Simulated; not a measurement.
**Ga2Se2 bilayer (AB) in a perpendicular field**

What dipole does a perpendicular field induce in the Ga2Se2 bilayer (AB), and does the gap follow? A positive field points along +c.

Program: an electronic-structure code. Level of theory: plane-wave DFT, RPBE-D3(BJ), built-in PAW, in the first sound run; inputs show where later runs differ. Results are calculated unless marked as measured.

Most raw output is cut from this account.

## 1. Set-up

The cell holds 8 atoms: 4 Se and 4 Ga. Cell: a = 3.822 Å, b = 3.822 Å, c = 30.238 Å, α = 90.0°, β = 90.0°, γ = 120.0°. Regions: layer 1: Ga2Se2, 4 atoms (2 Se and 2 Ga); layer 2: Ga2Se2, 4 atoms (2 Se and 2 Ga). Vacuum lies along c.

## 2. Relaxing the slab

The starting cell is a guess, so the in-plane lattice and the atoms are relaxed first, with the slab cut off from its images along the normal. The program lengthens the vector along the normal by itself, so c and the volume that it reports differ from the typed ones.

The input, input.yaml:

```yaml
crystal:
  lattice:
    - [3.822, 0.0, 0.0]
    - [-1.911, 3.3099490933, 0.0]
    - [0.0, 0.0, 30.2382099526]
  atoms:
    - { symbol: Se, position: [0.3333333333, 0.6666666667, 0.2976366661] }
    - { symbol: Ga, position: [0.0, 0.0, 0.3328422054] }
    - { symbol: Ga, position: [0.0, 0.0, 0.4135348127] }
    - { symbol: Se, position: [0.3333333333, 0.6666666667, 0.4487403519] }
    - { symbol: Se, position: [0.6666666667, 0.3333333333, 0.5512596481] }
    - { symbol: Ga, position: [0.3333333333, 0.6666666667, 0.5864651873] }
    - { symbol: Ga, position: [0.3333333333, 0.6666666667, 0.6671577946] }
    - { symbol: Se, position: [0.6666666667, 0.3333333333, 0.7023633339] }
  periodic: [true, true, false]
kpoints:
  mp_grid: { grid: [12, 12, 1] }
hamiltonian:
  xc: rpbe
  dispersion: d3bj
scf:
  occupations: { method: fermi_dirac, width: 0.05 }
  convergence: { dr2_threshold: 1.0e-09 }
relax:
  f_tol: 0.004
  max_steps: 90
  cell: {}
output:
  write_potential: true
  write_density: true
  volumetric_format: npy
```

Launch:

```
> dft run input.yaml --threads 8 --pin off --max-ram 12288MiB --backend cpu --events-out ev --progress --plain --runs-dir out
```

Elapsed: 83 s, on 8 threads of Arm Neoverse V2, shared host; peak memory 2.1 GiB; 11 min of CPU time.

Relaxation path:

| step | energy less that of the first step (eV) | largest force component (eV/Å) | volume (Å³) |
| --- | --- | --- | --- |
| 1 | 0.0000 | 0.6825 | 610.73 |
| 2 | -0.5368 | 0.3511 | 567.97 |
| 3 | -0.6814 | 0.5572 | 538.42 |
| 4 | -0.7193 | 0.0521 | 534.57 |
| 5 | -0.7195 | 0.0238 | 534.14 |
| 6 | -0.7195 | 0.0003 | 534.29 |
| 7* | -0.7146 | 0.0004 | 534.29 |

Relaxation steps marked * repeat the geometry before them on a plane-wave basis chosen anew for their cell, so energy and pressure can jump there.

The run keeps the 6 symmetry operations that it works with, so distortions that break them were not tested.

| cell as run | before | after | change |
| --- | --- | --- | --- |
| a (Å) | 3.822 | 3.575 | -6.5 % |
| b (Å) | 3.822 | 3.575 | -6.5 % |

The atoms that moved most (Å, along periodic axes as changes of fractional coordinates times the final cell, across vacuum about the mean position):

| atom | dx | dy | dz | length |
| --- | --- | --- | --- | --- |
| Se5 | 0.000 | 0.000 | -0.317 | 0.317 |
| Se4 | 0.000 | 0.000 | 0.312 | 0.312 |
| Ga2 | 0.000 | 0.000 | 0.199 | 0.199 |
| Ga7 | 0.000 | 0.000 | -0.198 | 0.198 |
| Ga3 | 0.000 | 0.000 | 0.141 | 0.141 |
| Ga6 | 0.000 | 0.000 | -0.139 | 0.139 |
| Se1 | 0.000 | 0.000 | 0.023 | 0.023 |
| Se8 | 0.000 | 0.000 | -0.021 | 0.021 |

The lattice constant a goes from 3.822 to 3.575 Å.

## 3. Single point, field 0

A sawtooth potential applies the field, turning back in the middle of the vacuum. With the dipole correction the typed value is the field outside the slab. The induced dipole is small, so the SCF threshold is tight.

The cell differs from the one that the last finished run ended in (c 48.276 → 30.194 Å).

The input, input.yaml:

```yaml
crystal:
  lattice:
    - [3.574819691, 0.0, 0.0]
    - [-1.7874098455, 3.0958846663, 0.0]
    - [0.0, 0.0, 30.19434596]
  atoms:
    - { symbol: Se, position: [0.3333333333, 0.6666666667, 0.2980690495] }
    - { symbol: Ga, position: [0.0, 0.0, 0.3391765195] }
    - { symbol: Ga, position: [0.0, 0.0, 0.4180362492] }
    - { symbol: Se, position: [0.3333333333, 0.6666666667, 0.4589850274] }
    - { symbol: Se, position: [0.6666666667, 0.3333333333, 0.5408132579] }
    - { symbol: Ga, position: [0.3333333333, 0.6666666667, 0.5819501456] }
    - { symbol: Ga, position: [0.3333333333, 0.6666666667, 0.6608223375] }
    - { symbol: Se, position: [0.6666666667, 0.3333333333, 0.7019309505] }
kpoints:
  mp_grid: { grid: [12, 12, 1] }
  band_path:
    path: [[0, 0, 0], [0.5, 0, 0], [0.33333333, 0.33333333, 0], [0, 0, 0]]
    npoints: 16
hamiltonian:
  xc: rpbe
  dispersion: d3bj
scf:
  occupations: { method: fermi_dirac, width: 0.02585 }
  convergence: { dr2_threshold: 1.0e-10 }
efield:
  axis: 3
  dipole_correction: true
  ramp_position: 0.97
  ramp_width: 0.06
  amplitude: 0
output:
  dos: { projected: true, e_range: [-6, 5] }
  bader: true
  write_potential: true
  write_density: true
  volumetric_format: npy
  elf: true
```

Run time: 27 s. Hardware: 8 threads; peak memory 1.8 GiB.

This step gave:

| Item | Value |
| --- | --- |
| gap on the k-mesh | 1.559 eV |
| dipole along the normal | 0.005225 e·Å |
| gap along the path | 1.542 eV |
| smallest direct gap along the path | 2.525 eV |
| step between the vacuum levels | -0.08544 eV |
| ionisation energy, upper face | 5.076 eV |
| electron affinity, upper face | 3.534 eV |
| ionisation energy, lower face | 5.161 eV |
| gap, the smaller of path and mesh | 1.542 eV |

Running mean over a fixed 2.7 Å (it still follows the layers) of the planar mean; the ramp of the sawtooth is left out. Table of electron's electrostatic potential energy less the Fermi level by z:

z (Å), electron's electrostatic potential energy less the Fermi level (eV) and a bar from the least value:
```
        4       4.38 ##############################
        5       4.38 ##############################
        6       4.33 ##############################
        7       3.55 ###########################
        8       0.31 ##################
        9      -3.82 #####
       10      -4.84 ##
       11      -3.22 #######
       12      -3.41 ######
       13      -5.17 #
       14      -3.78 #####
       15      -2.19 ##########
       16      -3.34 ######
       17      -5.41 
       18      -3.75 #####
       19      -3.16 #######
       20      -4.56 ###
       21      -4.55 ###
       22      -0.59 ###############
       23       2.96 ##########################
       24       4.21 #############################
       25       4.29 ##############################
       26       4.29 ##############################
```

The density of states has structure finer than the step of the table below, so its rows give means over 0.2 eV, whole bins alone (the curve runs from -6 to 2.74 eV). Peaks (eV: height): -4.65: 9.90, -3.46: 9.29, -3.24: 9.89, -3.05: 11.5, -2.72: 10.0, -1.78: 9.11, 2.30: 8.02.

Table of density of states by energy, zero at the Fermi level of the run, which the smearing sets inside the gap; means over each step:

energy (eV), density of states (states/eV a cell) and a bar:
```
     -5.8        1.2 ####
     -5.6        3.4 ############
     -5.4        4.0 ##############
     -5.2        3.9 ##############
     -5.0        2.1 #######
     -4.8        4.0 ##############
     -4.6        5.2 ##################
     -4.4        2.6 #########
     -4.2        4.1 ##############
     -4.0        5.4 ###################
     -3.8        5.2 ##################
     -3.6        3.8 #############
     -3.4        6.3 ######################
     -3.2        6.5 ######################
     -3.0        7.2 #########################
     -2.8        8.7 ##############################
     -2.6        6.9 ########################
     -2.4        6.4 ######################
     -2.2        4.6 ################
     -2.0        4.4 ###############
     -1.8        5.3 ##################
     -1.6        2.5 #########
     -1.4        1.6 #####
     -1.2        0.8 ###
     -1.0        0.8 ###
     -0.8        0.8 ###
     -0.6        0.0 
     -0.4        0.0 
     -0.2        0.0 
      0.0        0.0 
      0.2        0.0 
      0.4        0.0 
      0.6        0.0 
      0.8        0.4 #
      1.0        2.2 ########
      1.2        3.5 ############
      1.4        3.3 ###########
      1.6        2.9 ##########
      1.8        4.1 ##############
      2.0        4.5 ################
      2.2        5.4 ###################
      2.4        4.9 #################
      2.6        3.2 ###########
```

Projected DOS per atom over height of the atomic layer and energy from the Fermi level. Layers: Se Ga Ga Se Se Ga Ga Se from below.

Values in states/eV, 22 rows by 8 columns, each cell a mean:
```
0.35 0.56 0.56 0.35 0.36 0.54 0.53 0.34
0.48 0.76 0.76 0.45 0.43 0.71 0.71 0.43
0.33 0.53 0.45 0.32 0.32 0.51 0.58 0.38
0.30 0.40 0.48 0.30 0.32 0.52 0.46 0.33
0.12 0.14 0.22 0.11 0.19 0.34 0.23 0.18
0.00 0.00 0.00 0.00 0.00 0.00 0.00 0.00
0.00 0.00 0.00 0.00 0.00 0.00 0.00 0.00
0.00 0.00 0.00 0.00 0.00 0.00 0.00 0.00
0.04 0.02 0.02 0.08 0.07 0.02 0.02 0.04
0.11 0.06 0.06 0.22 0.18 0.06 0.05 0.08
0.42 0.11 0.11 0.40 0.29 0.08 0.06 0.25
0.88 0.29 0.33 0.72 0.70 0.30 0.26 0.85
0.82 0.38 0.40 0.94 0.87 0.39 0.33 0.88
1.48 0.47 0.59 1.33 1.27 0.63 0.53 1.34
1.46 0.40 0.50 0.95 1.08 0.44 0.41 1.35
1.08 0.38 0.31 0.87 0.88 0.32 0.35 1.16
0.99 0.42 0.29 0.69 0.78 0.26 0.43 1.11
0.69 0.31 0.25 0.67 0.66 0.28 0.38 0.83
0.79 0.51 0.43 0.60 0.57 0.35 0.40 0.71
0.26 0.17 0.23 0.51 0.59 0.31 0.22 0.32
0.30 0.21 0.36 1.01 1.03 0.42 0.29 0.40
0.24 0.14 0.10 0.25 0.26 0.10 0.14 0.24
```
Columns: height of the atomic layer (Å) from 9 to 21.2 (not evenly spaced); rows upwards: energy from the Fermi level (eV) from -5.96 to 2.68.

Electronic bands along the path, in eV, zero at the Fermi level of the run, which the smearing sets inside the gap:

| point | band 55 | band 56 | band 57 | band 58 | band 59 | band 60 | band 61 | band 62 |
| --- | --- | --- | --- | --- | --- | --- | --- | --- |
| Γ | -1.30 | -1.22 | -1.22 | -0.95 | 1.58 | 2.31 | 2.77 | 2.79 |
| halfway | -2.16 | -1.97 | -1.84 | -1.30 | 1.63 | 1.90 | 2.28 | 2.63 |
| M | -2.81 | -2.81 | -2.61 | -2.58 | 0.82 | 0.88 | 1.56 | 1.79 |
| halfway | -3.31 | -3.12 | -2.73 | -2.47 | 1.20 | 1.42 | 1.81 | 2.24 |
| K | -3.22 | -3.07 | -2.96 | -2.58 | 0.76 | 1.08 | 2.26 | 2.28 |
| halfway | -2.90 | -2.85 | -1.78 | -1.39 | 2.24 | 2.31 | 2.58 | 3.05 |
| Γ | -1.30 | -1.22 | -1.22 | -0.95 | 1.58 | 2.31 | 2.77 | 2.79 |

ELF in the ca plane at fractional y = 0.667, with atoms of Se and Ga within 0.2 Å of it. It is the smooth field of the valence electrons, not physical close to the nuclei.

Ten even steps from '0' (0.00) to '9' (0.88), each cell a mean:
```
00000000000000000112343223554323333101578775
00000000000000000001122223564322221002688775
00000000000000001345665323443334565411467765
00000000000000136888888642112247888862135543
00000000000001368998678741001257867995012221
00000000000001479996237741000257623897101210
00000000000001469997347741000257735896101220
00000000000001257999888742111257888983123432
00000000000000024678887532333335787631256753
```
Columns run along c (16.0 Å, from fractional 0.05 to 0.58 of the cell), rows up along a (3.6 Å). Atoms in or near the plane, at fractional coordinates: Se at (0.30, 0.33), Se at (0.46, 0.33), Ga at (0.58, 0.33).

Valence density in the ca plane at fractional y = 0.667, with atoms of Se and Ga within 0.2 Å of it. It is the smooth field of the valence electrons, not physical close to the nuclei.

Ten steps, logarithmic in the rise over the least value, from '0' (0 e/Å³) to '9' (33 e/Å³), each cell a mean:
```
00000000000000000000011110000011100000011111
00000000000000000000001110000111100000011111
00000000000000000000111110000011111000011111
00000000000000000012221100000011222110001111
00000000000000000124652100000012366320000125
00000000000000000137984100000012599621000149
00000000000000000136873100000012588521000137
00000000000000000013432100000011243210000112
00000000000000000001111100000011111100001111
```
Columns run along c (16.0 Å, from fractional 0.05 to 0.58 of the cell), rows up along a (3.6 Å). Atoms in or near the plane, at fractional coordinates: Se at (0.30, 0.33), Se at (0.46, 0.33), Ga at (0.58, 0.33).

Electrostatic potential energy in the ca plane at fractional y = 0.667, with atoms of Se and Ga within 0.2 Å of it. With pseudopotentials it is smooth inside the atoms' cores, unlike the true potential.

Ten even steps from '0' (-18 eV) to '9' (7 eV), each cell a mean:
```
99999999999999999999887667887666788999876678
99999999999999999999887557887656788999865578
99999999999999999998777677888767778899877777
99999999999999999974226788898877422589988753
99999999999999999821211689999884022058998510
99999999999999999613540589999972155228997400
99999999999999999712430589999973144138998500
99999999999999999851003788999886100268988630
99999999999999999987567778888777656789887776
```
Columns run along c (16.0 Å, from fractional 0.05 to 0.58 of the cell; values clipped at the 3rd and 97th percentile), rows up along a (3.6 Å). Atoms in or near the plane, at fractional coordinates: Se at (0.30, 0.33), Se at (0.46, 0.33), Ga at (0.58, 0.33).

The gap is 1.54 eV, with the valence edge 5.08 eV and the conduction edge 3.53 eV under the upper vacuum level.

## 4. Single point, field 0.1 V/Å

input.yaml: that of step 3 with these lines changed.

```diff
@@ -30,6 +30,4 @@
   ramp_width: 0.06
-  amplitude: 0
+  amplitude: 0.1
 output:
-  dos: { projected: true, e_range: [-6, 5] }
-  bader: true
   write_potential: true
@@ -37,2 +35 @@
   volumetric_format: npy
-  elf: true
```

Elapsed: 17 s, on 8 threads; peak memory 1.6 GiB; 2.2 min of CPU time.

The dipole is 0.0878 e·Å, 0.0826 e·Å from its value without field, and the gap 1.572 eV.

## 5. Atoms held, field -0.1 V/Å

input.yaml: that of step 4 with these lines changed.

```diff
@@ -30,3 +30,3 @@
   ramp_width: 0.06
-  amplitude: 0.1
+  amplitude: -0.1
 output:
```

Run time: 17 s. Hardware: 8 threads; peak memory 1.6 GiB; 2.2 min of CPU time.

The dipole is -0.0773 e·Å, -0.0826 e·Å from its value without field, and the gap 1.510 eV.

## 6. Single point, field 0.2 V/Å

input.yaml: that of step 5 with these lines changed.

```diff
@@ -30,3 +30,3 @@
   ramp_width: 0.06
-  amplitude: -0.1
+  amplitude: 0.2
 output:
```

Elapsed: 17 s, on 8 threads; peak memory 1.6 GiB; 2.2 min of CPU time.

The dipole is 0.170 e·Å, 0.165 e·Å from its value without field, and the gap 1.599 eV.

## 7. Single point, field -0.2 V/Å

input.yaml: that of step 6 with these lines changed.

```diff
@@ -30,3 +30,3 @@
   ramp_width: 0.06
-  amplitude: 0.2
+  amplitude: -0.2
 output:
```

The job ended after 17 s (8 threads; peak memory 1.6 GiB).

The dipole is -0.160 e·Å, -0.165 e·Å from its value without field, and the gap 1.476 eV.

## 8. Single point, field 0.35 V/Å

input.yaml: that of step 7 with these lines changed.

```diff
@@ -30,4 +30,6 @@
   ramp_width: 0.06
-  amplitude: -0.2
+  amplitude: 0.35
 output:
+  dos: { projected: true, e_range: [-6, 5] }
+  bader: true
   write_potential: true
@@ -35 +37,2 @@
   volumetric_format: npy
+  elf: true
```

Elapsed: 28 s, on 8 threads; peak memory 1.8 GiB; 3.5 min of CPU time.

The dipole is 0.294 e·Å, 0.289 e·Å from its value without field, and the gap 1.610 eV.

## 9. Response, atoms held

This step: plane-wave DFT, RPBE-D3(BJ), built-in PAW; response to a field along the normal, atoms held.

The dipoles give the slope, and the difference of two potentials shows where the field is screened.

This step gave:

```yaml
equivalent_conductor_thickness_p_eps_0ae: 13.50 Å
distance_between_the_outer_atoms: 12.19 Å
```

Dipole of the cell against applied field:

| applied field (V/Å) | dipole of the cell (e·Å) |
| --- | --- |
| -0.200 | -0.160 |
| -0.100 | -0.0773 |
| 0.000 | 0.00523 |
| 0.100 | 0.0878 |
| 0.200 | 0.170 |
| 0.350 | 0.294 |

Local field over the applied field, running mean. From the potentials at -0.1 and 0.1 V/Å; running mean over 2.5 Å. Table of local field over applied field by z:

| z (Å) | local field over applied field |
| --- | --- |
| 5 | 0.994 |
| 6 | 0.960 |
| 7 | 0.788 |
| 8 | 0.446 |
| 9 | 0.137 |
| 10 | 0.0709 |
| 11 | 0.107 |
| 12 | 0.0971 |
| 13 | 0.0638 |
| 14 | 0.0988 |
| 15 | 0.152 |
| 16 | 0.113 |
| 17 | 0.0608 |
| 18 | 0.0828 |
| 19 | 0.115 |
| 20 | 0.0728 |
| 21 | 0.105 |
| 22 | 0.376 |
| 23 | 0.728 |
| 24 | 0.942 |
| 25 | 0.991 |
| 26 | 0.999 |

The induced electron density oscillates, so the rows of the table below give means over windows of 1 Å about each position, cut where the curve ends. Its maxima inside the range that stand out by 2 % of the span (Å: e/Å³ per V/Å): 8.0: 0.00365, 11.0: 7.6e-4, 12.6: 0.00128, 15.7: 0.00149, 18.3: 6.4e-4, 19.9: 0.00140. Its minima: 10.3: -0.00139, 11.9: -6.6e-4, 14.5: -0.00148, 17.6: -0.00125, 19.2: -7.8e-4, 22.2: -0.00364.

Electrons, planar mean, per unit field. Table of induced electron density by z; means over each step:

| z (Å) | induced electron density (e/Å³ per V/Å) |
| --- | --- |
| 5 | 3.1e-5 |
| 6 | 2.3e-4 |
| 7 | 0.00131 |
| 8 | 0.00307 |
| 9 | 9.1e-4 |
| 10 | -8.0e-4 |
| 11 | 2.6e-4 |
| 12 | -5.3e-5 |
| 13 | 5.5e-4 |
| 14 | -8.4e-4 |
| 15 | -2.8e-4 |
| 16 | 0.00107 |
| 17 | -2.5e-4 |
| 18 | -2.4e-4 |
| 19 | -3.0e-4 |
| 20 | 8.9e-4 |
| 21 | -6.1e-4 |
| 22 | -0.00280 |
| 23 | -0.00175 |
| 24 | -3.3e-4 |
| 25 | -4.7e-5 |
| 26 | -8.2e-6 |

The smaller of the gaps on the path and on the k-mesh, counted as 0 under 0.03 eV. Table of gap by applied field:

| applied field (V/Å) | gap (eV) |
| --- | --- |
| -0.200 | 1.48 |
| -0.100 | 1.51 |
| 0.000 | 1.54 |
| 0.100 | 1.57 |
| 0.200 | 1.60 |
| 0.350 | 1.61 |

By hand: between -0.1 and 0.1 V/Å the dipole changes by 0.1651 e·Å, a slope of 0.8257 e·Å²/V. A perfect conductor of thickness t has p = ε₀AEt, so t = 180.95 × 0.8257 / 11.067 = 13.50 Å (e/ε₀ = 180.95 V·Å, A in Å²).

The induced dipole is that of a conductor 13.50 Å thick.

## 10. Field on, atoms free, field 0.1 V/Å

This step: plane-wave DFT, RPBE-D3(BJ), built-in PAW.

Now the atoms may follow the field. A weak field makes forces of meV/Å to tens of meV/Å, so the force tolerance is set well below the usual one.

input.yaml: that of step 8 with these lines changed.

```diff
@@ -16,5 +16,2 @@
   mp_grid: { grid: [12, 12, 1] }
-  band_path:
-    path: [[0, 0, 0], [0.5, 0, 0], [0.33333333, 0.33333333, 0], [0, 0, 0]]
-    npoints: 16
 hamiltonian:
@@ -30,6 +27,7 @@
   ramp_width: 0.06
-  amplitude: 0.35
+  amplitude: 0.1
+relax:
+  f_tol: 0.001
+  max_steps: 60
 output:
-  dos: { projected: true, e_range: [-6, 5] }
-  bader: true
   write_potential: true
@@ -37,2 +35 @@
   volumetric_format: npy
-  elf: true
```

It took 22 s on 8 threads; peak memory 1.4 GiB; 2.8 min of CPU time.

Hardly anything moved in the relaxation; the energy changed by under 0.2 meV an atom.

This step gave:

| Quantity | Value |
| --- | --- |
| gap on the k-mesh | 1.586 eV |
| dipole along the normal | 0.08855 e·Å |

The relaxation took 4 steps and lowered the energy by 3.7e-5 eV; the largest force on the free atoms ends at 2.6e-4 eV/Å.

The dipole is 0.0886 e·Å, 0.0833 e·Å from its value without field, and the gap on the mesh 1.586 eV.

## 11. Field on, atoms free, field -0.1 V/Å

The opposite sign, again from the field-free geometry; the difference of the two cancels what relaxes without a field.

input.yaml: that of step 10 with these lines changed.

```diff
@@ -27,3 +27,3 @@
   ramp_width: 0.06
-  amplitude: 0.1
+  amplitude: -0.1
 relax:
```

It took 21 s on 8 threads; peak memory 1.4 GiB.

Hardly anything moved in the relaxation; the energy changed by under 0.2 meV an atom.

Numbers from this step:

```
gap on the k-mesh       : 1.530 eV
dipole along the normal : -0.07809 e·Å
```

The relaxation took 4 steps and lowered the energy by 3.8e-5 eV; the largest force on the free atoms ends at 5.8e-5 eV/Å.

The dipole is -0.0781 e·Å, -0.0833 e·Å from its value without field, and the gap on the mesh 1.530 eV.

(Continued in part 2 of 2.)

[Logs are printed without paths, hosts, clocks, repeated set-up lines and the standing remarks that a program may print on its own settings, such as how far it seeks lower states.]

[Hosts, paths, dates, database ids (printed as entryN), source tags and the programs' standing remarks are cut or masked in the printed files.]

[Maps of the electrostatic potential energy from the program leave out the sawtooth potential of an applied field or a dipole correction, so their vacuum need not be flat; planar profiles and work functions include it.]
